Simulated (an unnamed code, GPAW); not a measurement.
**STM contrast on C/Au(110)**

What would a tunnelling microscope show on C/Au(110)?

Program: GPAW 26.7.0 and the unnamed code. Level of theory: GPAW, PAW setups; slab in vacuum, in the first sound run; inputs show where later runs differ. Results are calculated unless marked as measured.

**1. Starting point**

The cell holds 6 atoms: 5 Au and 1 C. Its edges and angles: a = 4.080 Å, b = 2.885 Å, c = 22.270 Å, α = 90.0°, β = 90.0°, γ = 90.0°. Vacuum lies along c.

Structure file:

```
Au C
1.0
     4.08000    0.00000    0.00000
     0.00000    2.88500    0.00000
     0.00000    0.00000   22.26999
Au C
5 1
Cartesian
  0.0000 0.0000 8.0000
  2.0400 1.4425 9.4425
  0.0000 0.0000 10.8850
  2.0400 1.4425 12.3275
  0.0000 0.0000 13.7700
  2.0400 1.4425 14.2700
```

**2. Relaxation**

The atoms are relaxed first, since the surface dipole, and with it the work function, follows the positions of the outer layers. The lowest 2 atoms are held at bulk positions and keep their forces.

File run.py:

```python
import json
import numpy as np
from ase import Atoms
from ase.constraints import FixAtoms
from ase.optimize import BFGS
from gpaw import GPAW, PW

slab = Atoms(
    ['Au', 'Au', 'Au', 'Au', 'Au', 'C'],
    positions=[
        [0.00000, 0.00000, 8.00000],
        [2.04000, 1.44250, 9.44250],
        [0.00000, 0.00000, 10.88500],
        [2.04000, 1.44250, 12.32749],
        [0.00000, 0.00000, 13.76999],
        [2.04000, 1.44250, 14.26999]],
    cell=[[4.08, 0.0, 0.0], [0.0, 2.885, 0.0], [0.0, 0.0, 22.26999]],
    pbc=[True, True, False])

slab.calc = GPAW(mode=PW(500), xc='PBE', kpts={'size': (8, 11, 1), 'gamma': True},
                 occupations={'name': 'fermi-dirac', 'width': 0.1}, nbands='160%',
                 convergence={'density': 0.0001}, maxiter=200,
                 poissonsolver={'dipolelayer': 'xy'},
                 symmetry={'tolerance': 1e-3, 'extra_ids': [1, 1, 0, 0, 0, 0]}, txt='slab.txt')
result = {}
slab.set_constraint(FixAtoms([0, 1]))
path = []
opt = BFGS(slab, maxstep=0.2)
opt.attach(lambda: path.append((slab.get_potential_energy(), slab.positions.tolist(), slab.get_forces().tolist())))
result['relaxed'] = bool(opt.run(fmax=0.05, steps=30))
result['path'] = path
energy = slab.get_potential_energy()
fermi = slab.calc.get_fermi_level()
v = slab.calc.get_electrostatic_potential().mean((0, 1)) - fermi
n = slab.calc.get_pseudo_density().mean((0, 1))
L = slab.cell[2, 2]
z = np.arange(len(v)) * L / len(v)
low, high = slab.positions[:, 2].min(), slab.positions[:, 2].max()
below, above = np.interp([low - 5.8, high + 5.8], z, v)
slopes = [np.interp(x, z, np.gradient(v, z)) for x in (low - 5.8, high + 5.8)]
eps = np.array([[slab.calc.get_eigenvalues(k, s) for k in range(len(slab.calc.get_ibz_k_points()))]
                for s in range(slab.calc.get_number_of_spins())]) - fermi
top, bottom = eps[eps < 0].max(), eps[eps > 0].min()
dipole = slab.get_dipole_moment()[2]
print(f'energy {energy:.4f} eV, Fermi level {fermi:.4f} eV, dipole {dipole:.5f} e A')
print(f'potential 5.8 A off the faces, from the Fermi level: lower {below:.4f} eV, upper {above:.4f} eV')
print(f'slope of the potential there: lower {slopes[0]:.5f}, upper {slopes[1]:.5f} eV/A')
print(f'nearest levels on the mesh: {top:.4f} and {bottom:.4f} eV')
print('magnetic moment', round(slab.get_magnetic_moment(), 3))
result.update(energy=energy, fermi=fermi, dipole=dipole, below=below, above=above, slopes=slopes, edges=[top, bottom],
              z=z.tolist(), v=v.tolist(), n=n.tolist(), positions=slab.positions.tolist(),
              forces=slab.get_forces(apply_constraint=False).tolist(), moments=slab.get_magnetic_moments().tolist())
json.dump(result, open('result.json', 'w'))
```

On the command line:

```
$ OMP_NUM_THREADS=1 OPENBLAS_NUM_THREADS=1 python run.py
```

The log of the run:

```text
Step          Energy          fmax
BFGS:    0      -18.858194        1.955481
BFGS:    1      -18.963065        1.280150
BFGS:    2      -19.053152        1.040324
BFGS:    3      -19.088678        0.878373
BFGS:    4      -19.132246        0.971314
BFGS:    5      -19.197147        1.166196
BFGS:    6      -19.290603        1.162388
BFGS:    7      -19.378146        1.066614
BFGS:    8      -19.449207        0.910625
BFGS:    9      -19.487583        0.479493
BFGS:   10      -19.507025        0.423909
BFGS:   11      -19.513557        0.345075
BFGS:   12      -19.516792        0.277402
BFGS:   13      -19.527998        0.172764
BFGS:   14      -19.530836        0.118282
BFGS:   15      -19.531366        0.113771
BFGS:   16      -19.532643        0.127669
BFGS:   17      -19.534070        0.125979
BFGS:   18      -19.535648        0.093969
BFGS:   19      -19.536674        0.028022
energy -19.4932 eV, Fermi level -0.0764 eV, dipole -0.02930 e A
potential 5.8 A off the faces, from the Fermi level: lower 5.1222 eV, upper 5.5819 eV
slope of the potential there: lower -0.00014, upper 0.00010 eV/A
nearest levels on the mesh: -0.0163 and 0.0120 eV
magnetic moment 0.0
```

The job ended after 36 min (1 thread of Intel Xeon Platinum 8488C (Sapphire Rapids), shared host; peak memory 0.42 GiB).

The steps of the relaxation:

| step | energy less that of the first step (eV) | largest force (eV/Å) |
| --- | --- | --- |
| 1 | 0.0000 | 1.9555 |
| 2 | -0.1044 | 1.2801 |
| 3 | -0.1936 | 1.0403 |
| 4 | -0.2285 | 0.8784 |
| 5 | -0.2712 | 0.9713 |
| 6 | -0.3345 | 1.1662 |
| 7 | -0.4255 | 1.1624 |
| 8 | -0.5111 | 1.0666 |
| 9 | -0.5826 | 0.9106 |
| 10 | -0.6235 | 0.4795 |
| 11 | -0.6424 | 0.4239 |
| 12 | -0.6485 | 0.3451 |
| 13 | -0.6515 | 0.2774 |
| 14 | -0.6620 | 0.1728 |
| 15 | -0.6645 | 0.1183 |
| 16 | -0.6650 | 0.1138 |
| 17 | -0.6664 | 0.1277 |
| 18 | -0.6681 | 0.1260 |
| 19 | -0.6698 | 0.0940 |
| 20 | -0.6709 | 0.0280 |

The atoms that moved most (Å):

| atom | dx | dy | dz | length |
| --- | --- | --- | --- | --- |
| Au5 | 0.000 | 0.000 | 1.117 | 1.117 |
| C6 | 0.000 | 0.000 | 0.335 | 0.335 |
| Au4 | 0.000 | 0.000 | 0.214 | 0.214 |
| Au3 | 0.000 | 0.000 | 0.121 | 0.121 |

The relaxed structure:

```
Au C
1.0
     4.08000    0.00000    0.00000
     0.00000    2.88500    0.00000
     0.00000    0.00000   22.26999
Au C
5 1
Cartesian
  0.0000 0.0000 8.0000
  2.0400 1.4425 9.4425
  0.0000 0.0000 11.0057
  2.0400 1.4425 12.5417
  0.0000 0.0000 14.8874
  2.0400 1.4425 14.6053
```

Numbers from this step:

| Quantity | Value |
| --- | --- |
| dipole along the normal | -0.02930 e·Å |
| levels nearest the Fermi level on the mesh | -0.01627, 0.01199 eV from the Fermi level |
| upper work function | 5.582 eV |
| lower work function | 5.122 eV |

The electrostatic potential energy of an electron (without an applied field's), less the Fermi level, planar mean oscillates, so the rows of the table below give means over windows of 1.58 Å about each position, cut where the curve ends. Its maxima inside the range that stand out by 2 % of the span (Å: eV): 8.7: -5.82, 10.2: -4.39, 11.8: -4.94, 13.6: 1.68. Its minima: 8.0: -12.6, 9.5: -13.2, 11.0: -13.2, 12.5: -12.9, 14.8: -19.8.

The electrostatic potential energy of an electron (without an applied field's), less the Fermi level, planar mean by z; means over each step:

| z (Å) | electrostatic potential energy of an electron (without an applied field's), less the Fermi level, planar mean (eV) |
| --- | --- |
| 0.79 | 5.15 |
| 2.37 | 5.12 |
| 3.95 | 5.12 |
| 5.53 | 5.04 |
| 7.11 | -0.597 |
| 8.69 | -9.65 |
| 10.27 | -8.71 |
| 11.85 | -9.02 |
| 13.43 | -2.83 |
| 15.01 | -10.6 |
| 16.59 | 4.86 |
| 18.17 | 5.58 |
| 19.75 | 5.58 |
| 21.33 | 5.57 |

The pseudo valence density, planar mean oscillates, so the rows of the table below give means over windows of 1.48 Å about each position, cut where the curve ends. Its maxima inside the range that stand out by 2 % of the span (Å: e/Å³): 8.0: 0.812, 9.5: 0.837, 10.9: 0.824, 12.4: 0.793, 14.8: 1.01. Its minima: 8.7: 0.488, 10.2: 0.429, 11.7: 0.440, 13.5: 0.206.

Pseudo valence density, planar mean against z; means over each step:

z (Å), pseudo valence density, planar mean (e/Å³) and a bar:
```
     3.70       0.00 
     5.18       0.00 
     6.66       0.09 ####
     8.14       0.60 #############################
     9.62       0.62 ##############################
    11.10       0.61 ##############################
    12.58       0.56 ###########################
    14.06       0.47 #######################
    15.54       0.43 #####################
    17.02       0.01 
    18.50       0.00 
    19.98       0.00
```

The relaxation lowered the energy of the cell by 0.671 eV (energies extrapolated to zero smearing; the optimiser's log prints free energies). The largest force left on a free atom is 0.028 eV/Å.

**3. The slab's potential**

The work function is the vacuum plateau of the electrostatic potential less the Fermi level; a dipole layer lets the two faces have plateaus of their own.

Edit run.py of step 2 so:

```diff
@@ -3,4 +3,3 @@
 from ase import Atoms
-from ase.constraints import FixAtoms
-from ase.optimize import BFGS
+from ase.dft.stm import STM
 from gpaw import GPAW, PW
@@ -12,6 +11,6 @@
         [2.04000, 1.44250, 9.44250],
-        [0.00000, 0.00000, 10.88500],
-        [2.04000, 1.44250, 12.32749],
-        [0.00000, 0.00000, 13.76999],
-        [2.04000, 1.44250, 14.26999]],
+        [0.00000, 0.00000, 11.00574],
+        [2.04000, 1.44250, 12.54167],
+        [-0.00000, -0.00000, 14.88744],
+        [2.04000, 1.44250, 14.60534]],
     cell=[[4.08, 0.0, 0.0], [0.0, 2.885, 0.0], [0.0, 0.0, 22.26999]],
@@ -21,12 +20,6 @@
                  occupations={'name': 'fermi-dirac', 'width': 0.1}, nbands='160%',
-                 convergence={'density': 0.0001}, maxiter=200,
+                 convergence={'density': 1e-05}, maxiter=200,
                  poissonsolver={'dipolelayer': 'xy'},
-                 symmetry={'tolerance': 1e-3, 'extra_ids': [1, 1, 0, 0, 0, 0]}, txt='slab.txt')
+                 symmetry={'tolerance': 1e-3}, txt='slab.txt')
 result = {}
-slab.set_constraint(FixAtoms([0, 1]))
-path = []
-opt = BFGS(slab, maxstep=0.2)
-opt.attach(lambda: path.append((slab.get_potential_energy(), slab.positions.tolist(), slab.get_forces().tolist())))
-result['relaxed'] = bool(opt.run(fmax=0.05, steps=30))
-result['path'] = path
 energy = slab.get_potential_energy()
@@ -52,2 +45,16 @@
               forces=slab.get_forces(apply_constraint=False).tolist(), moments=slab.get_magnetic_moments().tolist())
+
+# Images need the states of the whole zone, up to time reversal
+slab.calc = slab.calc.fixed_density(symmetry={'point_group': False}, txt='states.txt', nbands='280%',
+                                    convergence={'bands': 'CBM+2.3'})
+stm = STM(slab)
+result['stm'] = []
+for bias in [-1.5, 2.0]:
+    height = high + 3.5
+    current = stm.get_averaged_current(bias, height)
+    x, y, h = stm.scan(bias, current)
+    i, f = divmod(height / L * stm.ldos.shape[2], 1)
+    I = abs((1 - f) * stm.ldos[:, :, int(i)] + f * stm.ldos[:, :, int(i) + 1])
+    print(f'bias {bias} V: mean current at 3.5 A {current:.4e}, corrugation {np.ptp(h):.4f} A')
+    result['stm'].append(dict(bias=bias, current=current, h=(h - high).tolist(), I=I.tolist()))
 json.dump(result, open('result.json', 'w'))
```

The log of the run:

```text
energy -19.4932 eV, Fermi level -0.0766 eV, dipole -0.03024 e A
potential 5.8 A off the faces, from the Fermi level: lower 5.1222 eV, upper 5.5826 eV
slope of the potential there: lower -0.00003, upper 0.00002 eV/A
nearest levels on the mesh: -0.0161 and 0.0122 eV
magnetic moment 0.0
bias -1.5 V: mean current at 3.5 A 1.8623e-05, corrugation 0.3538 A
bias 2.0 V: mean current at 3.5 A 3.2686e-05, corrugation 0.2474 A
```

Elapsed: 6.1 min, on 1 thread; peak memory 0.95 GiB.

Numbers from this step:

| Property | Result |
| --- | --- |
| dipole along the normal | -0.03024 e·Å |
| levels nearest the Fermi level on the mesh | -0.01610, 0.01218 eV from the Fermi level |
| upper work function | 5.583 eV |
| corrugation -1.5 | 0.3538 Å |
| corrugation 2 | 0.2474 Å |

The electrostatic potential energy of an electron (without an applied field's), less the Fermi level, planar mean oscillates, so the rows of the table below give means over windows of 1.58 Å about each position, cut where the curve ends. Its maxima inside the range that stand out by 2 % of the span (Å: eV): 8.7: -5.82, 10.2: -4.39, 11.8: -4.94, 13.6: 1.68. Its minima: 8.0: -12.6, 9.5: -13.2, 11.0: -13.2, 12.5: -12.9, 14.8: -19.8.

Electrostatic potential energy of an electron (without an applied field's), less the Fermi level, planar mean against z; means over each step:

z (Å), electrostatic potential energy of an electron (without an applied field's), less the Fermi level, planar mean (eV) and a bar from the least value:
```
     0.79        5.1 #############################
     2.37        5.1 #############################
     3.95        5.1 #############################
     5.53        5.0 #############################
     7.11       -0.6 ###################
     8.69       -9.7 ##
    10.27       -8.7 ####
    11.85       -9.0 ###
    13.43       -2.8 ##############
    15.01      -10.6 
    16.59        4.9 #############################
    18.17        5.6 ##############################
    19.75        5.6 ##############################
    21.33        5.6 ##############################
```

The pseudo valence density, planar mean oscillates, so the rows of the table below give means over windows of 1.48 Å about each position, cut where the curve ends. Its maxima inside the range that stand out by 2 % of the span (Å: e/Å³): 8.0: 0.812, 9.5: 0.837, 10.9: 0.824, 12.4: 0.793, 14.8: 1.01. Its minima: 8.7: 0.488, 10.2: 0.429, 11.7: 0.440, 13.5: 0.206.

Table of pseudo valence density, planar mean by z; means over each step:

| z (Å) | pseudo valence density, planar mean (e/Å³) |
| --- | --- |
| 3.70 | 2.2e-5 |
| 5.18 | 0.00125 |
| 6.66 | 0.0853 |
| 8.14 | 0.600 |
| 9.62 | 0.617 |
| 11.10 | 0.610 |
| 12.58 | 0.563 |
| 14.06 | 0.467 |
| 15.54 | 0.434 |
| 17.02 | 0.00949 |
| 18.50 | 1.2e-4 |
| 19.98 | 1.6e-6 |

Tip height over the top atom over a1 and a2. Sample bias -1.5 V, constant current at the mean current 3.5 Å over the top atom.

Ten even steps from '0' (3.30 Å) to '9' (3.65 Å):
```
999987654321112345678999
999987654321112345678999
999887644321112344678899
998876543211011234567889
888776543210001234567788
887765432100000123456778
877765432100000123456777
877765432100000123456777
887765432100000123456778
888776543210001234567788
998876543211011234567889
999887644321112344678899
999987654321112345678999
999987654321112345678999
999987654321112345678999
```
Columns: a1 from 0 to 0.958; rows upwards: a2 from 0 to 0.933.

Local density of states summed over the bias window over a1 and a2. Sample bias -1.5 V, constant height 3.5 Å over the top atom.

Ten even steps from '0' (1.13 × 1e-5 arbitrary) to '9' (2.84 × 1e-5 arbitrary):
```
999876542210001224567899
998876432110001123467889
988765432110001123456788
887655432100000123455678
776654321100000112345667
766544321000000012344566
666543321000000012334566
666543321000000012334566
766544321000000012344566
776654321100000112345667
887655432100000123455678
988765432110001123456788
998876432110001123467889
999876542210001224567899
999876543210001234567899
```
Columns: a1 from 0 to 0.958; rows upwards: a2 from 0 to 0.933.

Tip height over the top atom over a1 and a2. Sample bias 2 V, constant current at the mean current 3.5 Å over the top atom.

Ten even steps from '_' (3.37 Å) to '@' (3.62 Å):
```
@@@@@@%%%%**++==--..__________..--==++**%%%%@@@@
@@@@@@%%##**++==::....______....::==++**##%%@@@@
@@@@@@%%##**++--::....______....::--++**##%%@@@@
@@@@%%%%##**==--::....______....::--==**##%%%%@@
%%%%%%##**++==--::....______....::--==++**##%%%%
%%%%%%##**++==--::....______....::--==++**##%%%%
%%%%####**++==--::....______....::--==++**####%%
%%%%####**++==--::....______....::--==++**####%%
%%%%%%##**++==--::....______....::--==++**##%%%%
%%%%%%##**++==--::....______....::--==++**##%%%%
@@@@%%%%##**==--::....______....::--==**##%%%%@@
@@@@@@%%##**++--::....______....::--++**##%%@@@@
@@@@@@%%##**++==::....______....::==++**##%%@@@@
@@@@@@%%%%**++==--..__________..--==++**%%%%@@@@
@@@@@@%%%%##++==--..__________..--==++##%%%%@@@@
```
Columns: a1 from 0 to 0.958; rows upwards: a2 from 0 to 0.933.

Local density of states summed over the bias window over a1 and a2. Sample bias 2 V, constant height 3.5 Å over the top atom.

Values in units of 1e-5 arbitrary, 15 rows by 16 columns, each cell a mean:
```
4.2 4.2 3.9 3.7 3.3 3.0 2.7 2.6 2.5 2.6 2.8 3.0 3.4 3.7 4.0 4.2
4.2 4.1 3.9 3.6 3.2 3.0 2.7 2.6 2.5 2.6 2.8 3.0 3.4 3.7 4.0 4.1
4.1 4.0 3.8 3.5 3.2 2.9 2.7 2.6 2.5 2.6 2.8 3.0 3.3 3.6 3.9 4.1
4.0 4.0 3.7 3.5 3.2 2.9 2.7 2.6 2.5 2.6 2.8 3.0 3.3 3.6 3.8 4.0
4.0 3.9 3.7 3.4 3.1 2.9 2.7 2.6 2.5 2.6 2.8 2.9 3.2 3.5 3.8 3.9
3.9 3.8 3.6 3.4 3.1 2.9 2.7 2.6 2.6 2.6 2.8 2.9 3.2 3.4 3.7 3.8
3.8 3.8 3.6 3.4 3.1 2.9 2.7 2.6 2.6 2.6 2.8 2.9 3.2 3.4 3.7 3.8
3.8 3.8 3.6 3.4 3.1 2.9 2.7 2.6 2.6 2.6 2.8 2.9 3.2 3.4 3.7 3.8
3.9 3.8 3.6 3.4 3.1 2.9 2.7 2.6 2.6 2.6 2.8 2.9 3.2 3.4 3.7 3.8
4.0 3.9 3.7 3.4 3.1 2.9 2.7 2.6 2.5 2.6 2.8 2.9 3.2 3.5 3.8 3.9
4.0 4.0 3.7 3.5 3.2 2.9 2.7 2.6 2.5 2.6 2.8 3.0 3.3 3.6 3.8 4.0
4.1 4.0 3.8 3.5 3.2 2.9 2.7 2.6 2.5 2.6 2.8 3.0 3.3 3.6 3.9 4.1
4.2 4.1 3.9 3.6 3.2 3.0 2.7 2.6 2.5 2.6 2.8 3.0 3.4 3.7 4.0 4.1
4.2 4.2 3.9 3.7 3.3 3.0 2.7 2.6 2.5 2.6 2.8 3.0 3.4 3.7 4.0 4.2
4.2 4.2 4.0 3.7 3.3 3.0 2.7 2.6 2.5 2.6 2.8 3.1 3.5 3.8 4.1 4.2
```
Columns: a1 from 0 to 0.958; rows upwards: a2 from 0 to 0.933.

Force by atom:

| atom | x (eV/Å) | y (eV/Å) | z (eV/Å) | size |
| --- | --- | --- | --- | --- |
| Au1 | 0.0000 | 0.0000 | 0.0501 | 0.0501 |
| Au2 | 0.0000 | 0.0000 | -0.0166 | 0.0166 |
| Au3 | 0.0000 | 0.0000 | -0.0013 | 0.0013 |
| Au4 | 0.0000 | 0.0000 | 0.0247 | 0.0247 |
| Au5 | 0.0000 | 0.0000 | -0.0313 | 0.0313 |
| C6 | 0.0000 | 0.0000 | -0.0257 | 0.0257 |

The potential is flat to 2.5e-5 eV/Å where it is read, so the vacuum is wide enough.

[end of part 1 of 2]

[Logs are printed without paths, hosts, clocks, repeated set-up lines and the standing remarks that a program may print on its own settings, such as how far it seeks lower states.]

[Hosts, paths, dates, database ids (printed as entryN), source tags and the programs' standing remarks are cut or masked in the printed files.]
